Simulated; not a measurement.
# VSe2 (P-3m1): electron–phonon coupling and resistivity, part 2 of 4

The plan: relax VSe2 (P-3m1), check its phonons, and, if the lattice is stable, compute its Eliashberg function and ρ(T).

DFT PBEsol, scalar-relativistic, plane waves, PAW.

So far: Starting point; Relaxation.

### 2. Relaxation (continued)

ELF of down spins in the ac plane at fractional y = 0.000, with atoms of V within 0.2 Å of it. It is the smooth field of the valence electrons, not physical close to the nuclei.

Ten even steps from '0' (0.01) to '9' (0.76), each cell a mean:
```
99983113443113899
98852135665312588
54322367887632234
11124688888864211
11246899999986421
12357899999987532
11246899999986421
11135789999875311
00124678998764210
00012356666532100
00000112222110000
00000000110000000
00000111221110000
00001345555431000
00123578888753210
01135789999875311
11246899999986421
12357899999987532
11246899999986421
11135788998875311
33222468888642223
88742235665322478
99973113443113799
89984112332114899
```
Columns run along a (3.3 Å), rows up along c (6.2 Å). Atoms in or near the plane, at fractional coordinates: V at (0.00, 0.00).

Electrostatic potential energy in the ac plane at fractional y = 0.000, with atoms of V within 0.2 Å of it. With pseudopotentials it is smooth inside the atoms' cores, unlike the true potential.

Values in eV, 24 rows by 14 columns, each cell a mean:
```
-14 -17 -20 -15   0   9  12  12  12   8  -3 -16 -20 -16
-19 -20 -17  -8   5  10  12  12  11   9   3 -10 -18 -20
-16 -13  -6   2   8  10  11  11  11  10   7   1  -8 -14
  2   3   6   9  10   9   8   7   8   9   9   8   6   3
 10  11  11  11  10   7   3   2   4   8  10  11  11  11
 13  13  13  12   9   5   1  -1   1   6  10  12  13  13
 15  14  14  12  10   6   2   0   2   7  11  13  14  14
 15  15  14  13  12   9   7   6   7  10  12  14  15  15
 16  15  15  14  13  12  11  10  11  12  13  14  15  15
 16  16  15  15  14  14  13  13  13  14  15  15  15  16
 16  16  16  16  15  15  15  15  15  15  15  16  16  16
 16  16  16  16  16  15  15  15  15  15  16  16  16  16
 16  16  16  16  15  15  15  15  15  15  15  16  16  16
 16  16  16  15  15  14  14  14  14  14  15  15  16  16
 16  15  15  14  13  12  11  11  11  12  14  15  15  16
 15  15  15  14  12  10   7   7   8  10  12  14  15  15
 15  15  14  13  10   7   3   1   3   8  11  13  14  15
 14  14  13  12  10   5   0  -1   1   6  10  12  13  14
 11  11  11  11  10   6   3   1   3   7  10  11  11  11
  5   6   8   9  10   9   7   6   7   9  10   9   8   6
-12  -9  -2   5   9  10  10  10  10  10   8   4  -4 -10
-20 -20 -16  -6   5  10  12  12  11   9   4  -8 -17 -20
-15 -18 -20 -14   1   9  12  12  12   8  -2 -15 -20 -17
-10 -15 -20 -17  -2   9  12  13  11   7  -5 -18 -19 -13
```
Columns run along a (3.3 Å; values clipped at the 3rd and 97th percentile), rows up along c (6.2 Å). Atoms in or near the plane, at fractional coordinates: V at (0.00, 0.00).

The largest force is now 5.8e-4 eV/Å and the largest stress component 0.048 GPa.

### 3. Relaxing tightly for phonons

Residual forces and stress shift phonon frequencies, so the cell is relaxed again, with tight thresholds and the mesh and smearing of this input.

input.yaml

```yaml
crystal:
  lattice:
    - [3.2776109474, 0.0, 0.0]
    - [-1.6388054737, 2.8384943441, 0.0]
    - [0.0, 0.0, 6.1520032869]
  atoms:
    - { symbol: V, position: [0.0, 0.0, 0.0], spin: 0.28 }
    - { symbol: Se, position: [0.3333333333, 0.6666666667, 0.2550793846] }
    - { symbol: Se, position: [0.6666666667, 0.3333333333, 0.7449206154] }
kpoints:
  mp_grid: { grid: [9, 9, 5] }
hamiltonian:
  xc: pbesol
scf:
  occupations: { method: gaussian, width: 0.15 }
output:
  forces: true
  stress: true
  eigenvalues: true
  populations: true
magnetization:
  spin_polarized: true
relax:
  adjacent_minimum: "off"
  f_tol: 0.001
  max_steps: 60
  cell: { stress_tol: 0.01 }
```

Run with:

```sh
$ dft run input.yaml --threads 8 --pin off --max-ram 16384MiB --backend cpu --events-out ev --progress --plain --runs-dir out
```

Numbers of over 12 decimals in the logs are rounded to 6 here.

The program printed:

```text
[the first part of the log is left out]
  E_closure    = -0.000000  (closes the sum)
  Σ components = -13735.892408   (vs F -13735.892408, Δ=0.00e0)
--- Forces (eV/Å), atoms counted from 1 ---
  atom   1  V     -0.00000000     0.00000000     0.00000000
  atom   2  Se    -0.00000000    -0.00000000    -0.00020322
  atom   3  Se     0.00000000     0.00000000     0.00020322
  max |Σ_I F_I| component: 5.26e-31 eV/Å
--- Stress (GPa, compression-positive) ---
       -0.001294      -0.000000       0.000000
[...]
cell:  # Å, volume = 57.1042 Å³
    - [3.274372, 0, -3.152076631730481e-19]
    - [-1.637186, 2.835689, 1.576038315865241e-19]
    - [-5.916378151772254e-19, 0, 6.150089]
  atoms:
    - { symbol: V, position: [0, 0, 0] }
    - { symbol: Se, position: [0.333333, 0.666667, 0.255379] }
    - { symbol: Se, position: [0.666667, 0.333333, 0.744621] }
--- Löwdin populations: 3 sites ---
  site symbol       q [e]    m [muB]
     0      V     12.4447     0.0000
     1     Se     16.1797    -0.0000
     2     Se     16.1797    -0.0000
  spilling = 0.004355 (of n_electrons = 45.000000)
[key lines of the parts left out:]
P = ⅓ Tr σ = -0.0013 GPa (-0.013 kbar)
```

Run time: 8.3 s. Hardware: 8 threads of Arm Neoverse V2, shared host; peak memory 0.54 GiB.

Little changed from the start: no atom moved by 0.005 Å and no cell edge by 0.1 %.

Numbers from this step:

| Property | Result |
| --- | --- |
| pressure | -0.001292 GPa |
| volume per atom | 19.03 Å³ |

The largest force is now 2.0e-4 eV/Å and the largest stress component 0.0013 GPa, small enough for phonons.

### 4. Phonons: q 2×2×1, k 6×6×3

Before any scattering is computed, the phonons show whether the structure is a minimum.

input.yaml

```yaml
crystal:
  lattice:
    - [3.2743719108, 0.0, 0.0]
    - [-1.6371859554, 2.8356892562, 0.0]
    - [0.0, 0.0, 6.1500893874]
  atoms:
    - { symbol: V, position: [0.0, 0.0, 0.0] }
    - { symbol: Se, position: [0.3333333333, 0.6666666667, 0.2553785489] }
    - { symbol: Se, position: [0.6666666667, 0.3333333333, 0.7446214511] }
kpoints:
  mp_grid: { grid: [6, 6, 3] }
hamiltonian:
  xc: pbesol
scf:
  occupations: { method: methfessel_paxton, width: 0.2 }
output:
  eigenvalues: true
phonons:
  method: dfpt
  qmesh: [2, 2, 1]
  temperatures: { t_max: 1000, t_step: 50 }
  qpath:
    path:
      - [[0.0, 0.0, 0.0], [0.5, 0.0, 0.0], [0.33333333, 0.33333333, 0.0], [0.0, 0.0, 0.0], [0.0, 0.0, 0.5], [0.5, 0.0, 0.5], [0.33333333, 0.33333333, 0.5], [0.0, 0.0, 0.5]]
      - [[0.5, 0.0, 0.5], [0.5, 0.0, 0.0]]
      - [[0.33333333, 0.33333333, 0.5], [0.33333333, 0.33333333, 0.0]]
    npoints: 10
```

The program printed:

```text
[...]
Crystal: 3 atoms, lattice volume = 57.104 Å³
Basis set: ecut = 420 eV, 1149 PW (Γ), exchange–correlation on 48×48×90 points (8 copies of the dense FFT grid, shifted against one another)
Bands: 27, of which v1, the nominal top of the filled ones, is band 23 counted from 1 (22 counted from 0)
Symmetry: 12 space group operations
k-points: 17 of 108
[...]
SCF iter   1: F=—  HF=-13735.891758 eV  |F-HF|=—  |Δ(HF+E_count)|=         —  Δρ=5.61e-3  dr2=1.61e-2  ethr=1.77e-3  ⟨swp⟩=4.6  Hψ=1595  notcnv=0
[...]
SCF iter  10: F=-13735.889367 eV  HF=-13735.889367 eV  |F-HF|=7.28e-12  |Δ(HF+E_count)|=    0.00e0  S|Δr|=    0.00e0  Δρ=3.11e-8  dr2=6.65e-13  ethr=1.00e-12  ⟨swp⟩=5.0  Hψ=1740  notcnv=0
SCF 1 converged in 10 iterations: F = -13735.889367 eV  dr2 = 6.65e-13
[...]
phonons: the bands overlap, so this run is a metal and interpolates without the dipole-dipole term. If the crystal is really an insulator or semiconductor, its LO-TO splitting is missing
NSCF: frozen V_eff on 17 k-points
[...]
DFPT response loops at q = (0, 0, 0) (fractional): preconditioner auto → Kerker (q_TF=auto, 2.622 Å⁻¹) (partly filled bands, converged f_vac=0.026); β = 1.00, the filter's whole step (`scf.mixing.beta` (0.50) is not read by the response loops under this deck's `scf.mixing.preconditioner`; to damp them name `kerker` or `kerker_dos`, under which they read `scf.mixing.beta`, and type it under 1.00, their step now; both keys bind the ground state too); Broyden in place of MSR1
[...]
SCF converged after 10 iterations
Stability not checked: this state was not tested for a lower state beside it, because cold or Methfessel-Paxton smearing, or corrected tetrahedra, fill the levels in a way that the test cannot read (fill_not_monotonic; see scf.lower_state_search)
Free energy (F): -13735.889367 eV
[...]
Internal energy: -13735.878120 eV  (E = F + TS)
E sigma→0 (E₀):  -13735.886555 eV
Entropy (-TS):   -0.011247 eV (-3.749 meV/atom)
Fermi energy:    11.509265 eV
[...]
--- Band table (eV; the first three rows and the last of 17) ---
  k-point 0: bands = [... 19 lower, 10.9563, 11.1362, 11.4160, 11.4160, 12.5691, 12.5691, 14.8455, 14.8455]
  k-point 1: bands = [... 19 lower, 9.2118, 11.4105, 11.4105, 11.9370, 12.4283, 12.4283, 15.0480, 15.0480]
  k-point 2: bands = [... 19 lower, 9.6782, 10.8000, 10.9600, 11.1323, 12.2130, 12.7412, 14.1205, 14.7108]
  k-point 16: bands = [... 19 lower, 7.7870, 8.7110, 8.7110, 12.2316, 12.2316, 12.3788, 14.3087, 14.3087]
--- Phonons (Γ-DFPT): 4 representative perturbations + reference (Σ response iterations 13) ---
  ASR residual: 1.695e-5 → 0.000e0 eV/Å²; symmetrization residual: 5.504e-6 eV/Å²
  ASR residual per site (eV/Å²): 1.70e-5 3.60e-6 3.60e-6
  Γ frequencies (cm⁻¹): 0.00 0.00 0.00 148.05 148.05 211.78 211.78 217.99 369.93
--- Phonons (arbitrary-q DFPT): 2 irreducible q on the 2×2×1 mesh ---
  q = [0.0000, 0.0000, 0.0000] (star 1, of the zone-centre solve; hermiticity 5.68e-7, symmetrization 1.23e-12): -0.00 -0.00 0.00 148.05 148.05 211.78 211.78 217.99 369.93
  q = [0.0000, -0.5000, 0.0000] (star 3, 6 solved perturbations on 34 of 108 k-point pairs; hermiticity 1.19e-6, symmetrization 1.28e-13): 127.97 129.05 140.72 157.09 180.02 187.52 207.63 250.66 293.83
  sum rule: each row above includes the acoustic sum rule's correction from the zone centre's row sums; it moved no ω² by more than (0.30 cm⁻¹)²
  mesh force constants: q→R imaginary residual 1.75e-17; ASR residual 1.695e-5 → 0.000e0 eV/Å²; symmetrization residual 3.553e-15 eV/Å²
  interpolated dispersion: 93 rows × 9 modes
  density of states and harmonic sums: on the 22×22×10 q-mesh, interpolated from the force constants of a 2×2×1 supercell (no non-analytic term)
  largest difference from the sums on the solved wave vectors: F 1.47e-1 eV, S 2.12e-4 and C_V 6.46e-5 eV/K
  zero-point energy: 0.101096 eV/cell   skipped modes (ω ≤ 0): 3   left out of the sums: 6.89e-5 of the cell's modes: C_V's classical limit lies that fraction below 3 k_B per atom; for a crystal, a wire or a layer, F and S can be off by more, and a phonons.interpolated_qmesh denser along its periods is the remedy for the sampling
```

It took 8 s on 8 threads; peak memory 0.63 GiB.

This step gave:

| Quantity | Value |
| --- | --- |
| zero point energy | 0.1011 eV/cell |
| share of imaginary modes in the plain interpolation between solved wavevectors | 0 |
| highest frequency, solved or plainly interpolated | 374.9 cm⁻¹ |
| Debye temperature (second moment) | 357 K |

Solved on the 2×2×1 mesh alone; all other wavevectors are interpolated, and an axis with one point has no dispersion of its own. The phonon branches at the labelled points (cm⁻¹):

```
    point  branch 1  branch 2  branch 3  branch 4  branch 5  branch 6  branch 7  branch 8  branch 9
        Γ         0         0         0       148       148       212       212       218       370
  halfway        77        97       131       146       171       186       199       250       328
        M       128       129       141       157       180       188       208       251       294
  halfway       126       139       140       164       169       198       218       250       282
        K       128       138       138       179       179       182       246       246       260
  halfway        84       118       135       151       171       180       204       254       317
        Γ         0         0         0       148       148       212       212       218       370
  halfway        50        50        65       133       133       203       216       216       372
        A        88        88       102       105       105       183       219       219       375
  halfway       107       112       126       131       169       176       202       245       332
        L       129       139       145       152       183       185       196       254       295
  halfway       125       138       142       169       172       190       217       251       282
        H       131       134       134       179       184       184       245       245       260
  halfway       106       124       126       146       173       175       203       249       320
        A        88        88       102       105       105       183       219       219       375
jump to L       129       139       145       152       183       185       196       254       295
  halfway       130       132       144       152       182       189       200       252       294
        M       128       129       141       157       180       188       208       251       294
jump to H       131       134       134       179       184       184       245       245       260
  halfway       130       136       136       180       181       181       245       245       260
        K       128       138       138       179       179       182       246       246       260
```

The phonon branches as a text plot (rows in cm⁻¹):

```
    367 |**                  ********                  ***
    351 |  *                *        **               *
    336 |   *              *           *             *
    320 |    *            *                         *
    305 |     **         *              **         *
    289 |       ****    *                 ****    *       ***
    273 |           *  *                      *  *
    258 |    ******  ******             ****** *****      *******
    242 |  **      ****    **         **      **    ***      ****
    227 |**         *  *     **    ***        * **     ***
    211 |****   ****    *********** ***     **    ** ****   *
    195 | ** ********  **   **   **    ********     *     ***
    180 |   ******  ***  ***       ********** ******* ***********
    164 |  **    ****  ******         **    **   **  *
    148 |********   * ***********    *   *****   **** *   ***
    133 |      ************      *  *  *****************  *******
    117 |   ****       ** **      * ****     *   ********
    102 |     *          * **     ******            ******
     86 |  ***            *        **                  ***
     70 |  *               ***   **
     55 | * *               **   *
     39 | **                 ** *
     23 |**                   * *
      8 |*                     *
         Γ       M   K         Γ   A       L    H       A|L M|H K
```

Lowest modes at the softest wavevector of the mesh. Modes at q = (0.500, 0.000, 0.000), with each element's share of the kinetic energy:

```csv
mode,frequency (cm⁻¹),V %,Se %
1,128.0,26,74
2,129.1,16,84
3,140.7,42,58
4,157.1,0,100
5,180.0,84,16
6,187.5,0,100
```

Displacements in mode 1 (128.0 cm⁻¹), the largest set to 1, in the home cell:
```
V1   0.65  0.38  0.95
Se2  0.51  0.30  1.00
Se3 -0.51 -0.30 -1.00
```

Displacements in mode 3 (140.7 cm⁻¹), the largest set to 1, in the home cell:
```
V1   1.00  0.58 -0.89
Se2 -0.73 -0.42  0.49
Se3  0.73  0.42 -0.49
```

Among the solved wavevectors the lowest mode, translations apart, is 128 cm⁻¹, so these are real on this k mesh.

(Part 2 of 4 ends here.)

[Logs are printed without paths, hosts, clocks, repeated set-up lines and the standing remarks that a program may print on its own settings, such as how far it seeks lower states.]

[Hosts, paths, dates, database ids (printed as entryN), source tags and the programs' standing remarks are cut or masked in the printed files.]
